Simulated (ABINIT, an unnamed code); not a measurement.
# ScH3 (Pm-3m): third-order response

Which lines does ScH3 (Pm-3m) show in Raman and infrared spectra?

Method: DFT LDA, scalar-relativistic, plane waves, PseudoDojo norm-conserving pseudopotentials, in ABINIT 10.8.3.

Report form: the programs' logs are mostly left out.

The structure was built from a prototype and need not be the compound's stable phase.

### 1. Starting point

The structure is cubic, space group Pm-3m (No. 221). The conventional cell has a = 3.822 Å, b = 3.822 Å, c = 3.822 Å, α = 90.00°, β = 90.00°, γ = 90.00°. Sc has 6 H at 1.91 Å nearest. Nearest to H lie 2 Sc at 1.91 Å. Farther neighbours are not listed.

### 2. Relaxation

The harmonic expansion needs vanishing forces, and a free crystal bears no stress, so cell and atoms are brought to rest. Stress is more sensitive to the basis than forces are: the last 3 Ha under the cutoff are smoothed with ecutsm, and the cutoff is raised above that of the later runs.

The starting cell comes from a relaxation made beforehand in the unnamed code (LDA, PseudoDojo NC).

The input, relax.abi:

```
# relaxation
ionmov 2
optcell 2
dilatmx 1.08
ntime 40
tolmxf 1.0d-05
tolvrs 1.0d-14
prtwf 0
prtden 0
chksymtnons 0

# basis, mesh and filling
ecut 43.0
ecutsm 3.0
ngkpt 6 6 6
nshiftk 1
shiftk 0.0 0.0 0.0
istwfk *1
occopt 1
nband 7
nstep 100
diemac 9.0
prtebands 0
prtgsr 0

# cell and atoms
acell 7.221845074 7.221845074 7.221845074
rprim 
    1.0 0.0 0.0
    0.0 1.0 0.0
    0.0 0.0 1.0
ntypat 2
znucl 21 1
natom 4
typat 1 2 2 2
xred 
    0.0 0.0 0.0
    0.5 0.0 0.0
    0.0 0.5 0.0
    0.0 0.0 0.5
pp_dirpath "./pseudo"
pseudos "Sc.upf, H.upf"
```

The run is started by

```
$ OMP_NUM_THREADS=1 mpirun -n 4 abinit relax.abi > relax.log
```

Little changed from the start: no atom moved by 0.005 Å and no cell edge by 0.1 %.

Numbers from this step:

```
volume per atom : 13.95 Å³
pressure        : 1.55e-6 GPa
```

### 3. Self-consistent run for the response

The response is built on these wavefunctions, so the potential is converged far more tightly than an energy would need. The mesh is shifted off Γ, since shifted meshes converge sums over the zone faster.

The input, gs.abi:

```
# ground state
tolvrs 1.0d-16
prtden 1
prtwf 1

# basis, mesh and filling
ecut 35.0
ngkpt 6 6 6
nshiftk 1
shiftk 0.5 0.5 0.5
istwfk *1
occopt 1
nband 7
nstep 100
diemac 9.0
prtebands 0
prtgsr 0

# cell and atoms
acell 7.221399641 7.221399641 7.221399641
rprim 
    1.0 0.0 0.0
    0.0 1.0 0.0
    0.0 0.0 1.0
ntypat 2
znucl 21 1
natom 4
typat 1 2 2 2
xred 
    0.0 0.0 0.0
    0.5 0.0 0.0
    0.0 0.5 0.0
    0.0 0.0 0.5
pp_dirpath "./pseudo"
pseudos "Sc.upf, H.upf"
```

The run is started by

```
$ OMP_NUM_THREADS=1 mpirun -n 4 abinit gs.abi > gs.log
```

Numbers from this step:

| Property | Result |
| --- | --- |
| pressure | -0.1667 GPa |

The cell stands at -0.17 GPa: the relaxation ran with a smoothed and higher cutoff and on another k mesh.

### 4. The gap at rest

Empty bands on the ground state's density check that the gap assumed so far is there in this cell.

The input, gap.abi:

```
# empty bands on the ground state's density
iscf -2
getden_filepath "gso_DEN"
tolwfr 1.0d-12
nbdbuf 2
prtwf 0

# basis, mesh and filling
ecut 35.0
ngkpt 6 6 6
nshiftk 1
shiftk 0.0 0.0 0.0
istwfk *1
occopt 1
nband 11
nstep 100
diemac 9.0
prtebands 0
prtgsr 0

# cell and atoms
acell 7.221399641 7.221399641 7.221399641
rprim 
    1.0 0.0 0.0
    0.0 1.0 0.0
    0.0 0.0 1.0
ntypat 2
znucl 21 1
natom 4
typat 1 2 2 2
xred 
    0.0 0.0 0.0
    0.5 0.0 0.0
    0.0 0.5 0.0
    0.0 0.0 0.5
pp_dirpath "./pseudo"
pseudos "Sc.upf, H.upf"
```

The run is started by

```
$ OMP_NUM_THREADS=1 mpirun -n 4 abinit gap.abi > gap.log
```

Read from the output:

```yaml
gap_on_the_k_mesh: 1.888 eV
```

In this cell the gap on the mesh is 1.9 eV, indirect (smallest direct 2.3 eV), so fixed occupations hold.

### 5. Zone-centre response

The derivative of the wavefunctions by k comes first, since the response to a field is built on it; then the field and the displacements that symmetry doesn't supply are solved at q = 0. By the 2n+1 theorem the first-order wavefunctions also give third derivatives: Raman tensors and the non-linear susceptibility.

It reads the wavefunctions written in step 3.

The input, dfpt_gamma.abi:

```
ndtset 3

# common to the responses
getwfk_filepath "gso_WFK"
kptopt 2
nqpt 1
qpt 0.0 0.0 0.0
asr 0
chneut 0

# d/dk
rfelfd1 2
rfdir1 1 1 1
iscf1 -3
tolwfr1 1.0d-20

# displacements, field
rfphon2 1
rfatpol2 1 4
rfdir2 1 1 1
rfelfd2 3
getddk2 1
tolvrs2 1.0d-10
prepanl2 1
prtden2 1

# third order
optdriver3 5
getden_filepath3 "gso_DEN"
get1den3 2
get1wf3 2
getddk3 1
d3e_pert1_elfd3 1
d3e_pert1_phon3 1
d3e_pert1_atpol3 1 4
d3e_pert1_dir3 1 1 1
d3e_pert2_elfd3 1
d3e_pert2_dir3 1 1 1
d3e_pert3_elfd3 1
d3e_pert3_dir3 1 1 1
usepead3 1
tolvrs3 1.0d-10

# basis, mesh and filling
ecut 35.0
ngkpt 6 6 6
nshiftk 1
shiftk 0.5 0.5 0.5
istwfk *1
occopt 1
nband 7
nstep 100
diemac 9.0
prtebands 0
prtgsr 0

# cell and atoms
acell 7.221399641 7.221399641 7.221399641
rprim 
    1.0 0.0 0.0
    0.0 1.0 0.0
    0.0 0.0 1.0
ntypat 2
znucl 21 1
natom 4
typat 1 2 2 2
xred 
    0.0 0.0 0.0
    0.5 0.0 0.0
    0.0 0.5 0.0
    0.0 0.0 0.5
pp_dirpath "./pseudo"
pseudos "Sc.upf, H.upf"
```

The run is started by

```
$ OMP_NUM_THREADS=1 mpirun -n 4 abinit dfpt_gamma.abi > dfpt_gamma.log
```

This step gave:

- miss of the charge sum rule: 0.009541 e
- largest acoustic frequency at the zone centre before the sum rule: 3.2 cm⁻¹
- highest optical zone-centre mode (no LO-TO term): 1620 cm⁻¹
- lowest optical zone-centre mode: -340.1 cm⁻¹
- mean high-frequency dielectric constant: 4.217
- largest Born charge in size (third of the trace): 2.895 e

Born charge (rows field, columns displacement), before the sum rule (e), principal values of the symmetric part by kind of site:

```tsv
atom	atoms with these values	low	middle	high	mean
Sc1	1	2.90	2.90	2.90	2.90
H2	3	-1.66	-0.61	-0.61	-0.96
```

In full for Sc1:

```
2.90 0.00 0.00
0.00 2.90 0.00
0.00 0.00 2.90
```

High-frequency dielectric tensor:

```
4.22 0.00 0.00
0.00 4.22 0.00
0.00 0.00 4.22
```

The acoustic modes at Γ come out as far as 3.2 cm⁻¹ from zero, where they should vanish, a small numerical error; the Born charges miss their sum rule by 0.0095 e, which is good. The lowest optical mode is imaginary, 340i cm⁻¹, an instability at this level and on this k mesh.

### 6. Modes with the sum rule

anaddb reads the merged derivatives and imposes the acoustic sum rule.

The input, anaddb.abi:

```
ddb_filepath "gamma_DDB"
output_file "anaddb.abo"
outdata_prefix "anaddb"
asr 1
chneut 1
enunit 2
eivec 1
nph1l 1
qph1l 0.0 0.0 0.0 1.0
dieflag 1
nph2l 3
qph2l 
    1.0 0.0 0.0 0.0
    0.0 0.0 1.0 0.0
    1.0 1.0 1.0 0.0
nlflag 1
ramansr 1
alphon 1
prtmbm 1
```

The input, mrgddb.in:

```
gamma_DDB
merged
3
dfpt_gammao_DS2_DDB
dfpt_gammao_DS3_DDB
gso_DDB
```

The run is started by

```
$ mrgddb < mrgddb.in > mrgddb.log
$ OMP_NUM_THREADS=1 anaddb anaddb.abi > anaddb.log
```

The program refused the input: “The lowest mode appears to be a "true" negative mode, and not an acoustic mode”.

With an imaginary mode the lattice part of the dielectric tensor has no meaning; dieflag 2 would ask for the electronic part alone. The modes stand as the response run printed them.

### 7. The same in the unnamed code

The same cell, potentials and cutoff go through another code, on another k mesh. Its k mesh is centred on Γ.

This step: DFT LDA, scalar-relativistic, plane waves, PseudoDojo norm-conserving pseudopotentials (unnamed code).

The input, input.yaml:

```yaml
crystal:
  lattice:
    - [3.821400121, 0.0, 0.0]
    - [0.0, 3.821400121, 0.0]
    - [0.0, 0.0, 3.821400121]
  atoms:
    - { symbol: Sc, position: [0.0, 0.0, 0.0] }
    - { symbol: H, position: [0.5, 0.0, 0.0] }
    - { symbol: H, position: [0.0, 0.5, 0.0] }
    - { symbol: H, position: [0.0, 0.0, 0.5] }
kpoints:
  mp_grid: { grid: [6, 6, 6] }
hamiltonian:
  xc: lda
  pseudopotentials: { kind: nc, accuracy: standard }
scf:
  occupations: { method: fixed }
output:
  eigenvalues: true
basis:
  ecutwfc: 952.399
phonons:
  method: dfpt
  dielectric: true
  rigid_motions: translations
  raman: true
```

The run is started by

```
$ dft run input.yaml --threads 4 --pin off --max-ram 8192MiB --backend cpu --events-out ev --progress --plain --runs-dir out
```

Run time: 42 s. Hardware: 4 threads; peak memory 0.93 GiB.

This step gave:

| Item | Value |
| --- | --- |
| gap on the k-mesh | 1.887 eV |
| sum-rule residual before enforcement | 0.001227 eV/Å² |
| miss of the charge sum rule | 6.01e-4 e |
| estimated error of the dielectric tensor | 0.01135 |
| estimated error of the Born charges | 0.01177 e |
| lowest optical zone-centre mode | -347.4 cm⁻¹ |
| mean high-frequency dielectric constant | 4.236 |
| largest Born charge in size (third of the trace) | 2.900 e |
| highest mode moved by the LO-TO term | 1807 cm⁻¹ |

Transverse modes; imaginary modes left out. Infrared lines, with heights relative to the strongest:

```tsv
position (cm⁻¹)	label	IR intensity ((D/Å)²/amu), degenerate modes summed, relative
1620	T1u	100
```

The log warns that the force constants on this k mesh are to be taken as unconverged.

### 8. Side by side: ABINIT PseudoDojo and the unnamed code, PseudoDojo

Numbers from this step:

```yaml
root_mean_square_difference: 6.23 cm⁻¹
largest_difference: 7.94 cm⁻¹
```

Frequencies side by side, by row:

```tsv
q (reciprocal lattice)	mode	ABINIT PseudoDojo (cm⁻¹)	unnamed code, PseudoDojo (cm⁻¹)
0 0 0	1	-340.1	-347.4
0 0 0	2	-340.1	-347.4
0 0 0	3	-340.1	-347.4
0 0 0	4	-311.5	-319.5
0 0 0	5	-311.5	-319.5
0 0 0	6	-311.5	-319.5
0 0 0	7	3.2	0
0 0 0	8	3.2	0
0 0 0	9	3.2	0
0 0 0	10	1620	1620
0 0 0	11	1620	1620
0 0 0	12	1620	1620
```

The two runs side by side. Further quantities:

```tsv
quantity	ABINIT PseudoDojo	unnamed code, PseudoDojo
mean ε∞	4.217	4.236
largest Born charge in size (e; the first before, the second after the charge sum rule)	2.895	2.9
```

At the zone centre the largest difference (acoustic modes at Γ apart) is 0.5 % of the highest mode, but 3 % of the mode at 312i cm⁻¹ on which it sits.

### 9. Summary of results

| Property | Result |
| --- | --- |
| space group after relaxation | Pm-3m |
| volume per atom | 14.0 Å³ |
| highest optical zone-centre mode (no LO-TO term) | 1620 cm⁻¹ |
| lowest optical zone-centre mode | -340.1 cm⁻¹ |
| mean high-frequency dielectric constant | 4.22 |
| largest Born charge in size (third of the trace) | 2.90 e |
| largest difference from the unnamed code, PseudoDojo | 7.94 cm⁻¹ |

What this shows: No mode is Raman active in this structure. At the LDA level the optical modes of ScH3 (Pm-3m) at the zone centre (no LO-TO term) run from 340i to 1620 cm⁻¹, so the structure is a saddle point, with 6 modes beyond 10i cm⁻¹ there. ABINIT PseudoDojo and the unnamed code, PseudoDojo differ by 6.2 cm⁻¹ in the root mean square and by 7.9 cm⁻¹ at most, 0.5 % of the highest mode compared (acoustic modes at Γ left out). These are harmonic frequencies at zero temperature: anharmonic shifts and linewidths and thermal expansion are left out. The unnamed code warns that the cutoff lies 10 % under the one recommended for these files; agreement at one cutoff is not convergence. The unnamed code's log warns that force constants on this k mesh are to be taken as unconverged. The structure is a hypothetical one, built on a prototype.

[Host names and launcher messages were left out of these logs when they were recorded.]

[Logs are printed without paths, hosts, clocks, repeated set-up lines and the standing remarks that a program may print on its own settings, such as how far it seeks lower states.]

[Hosts, paths, dates, database ids (printed as entryN), source tags and the programs' standing remarks are cut or masked in the printed files.]
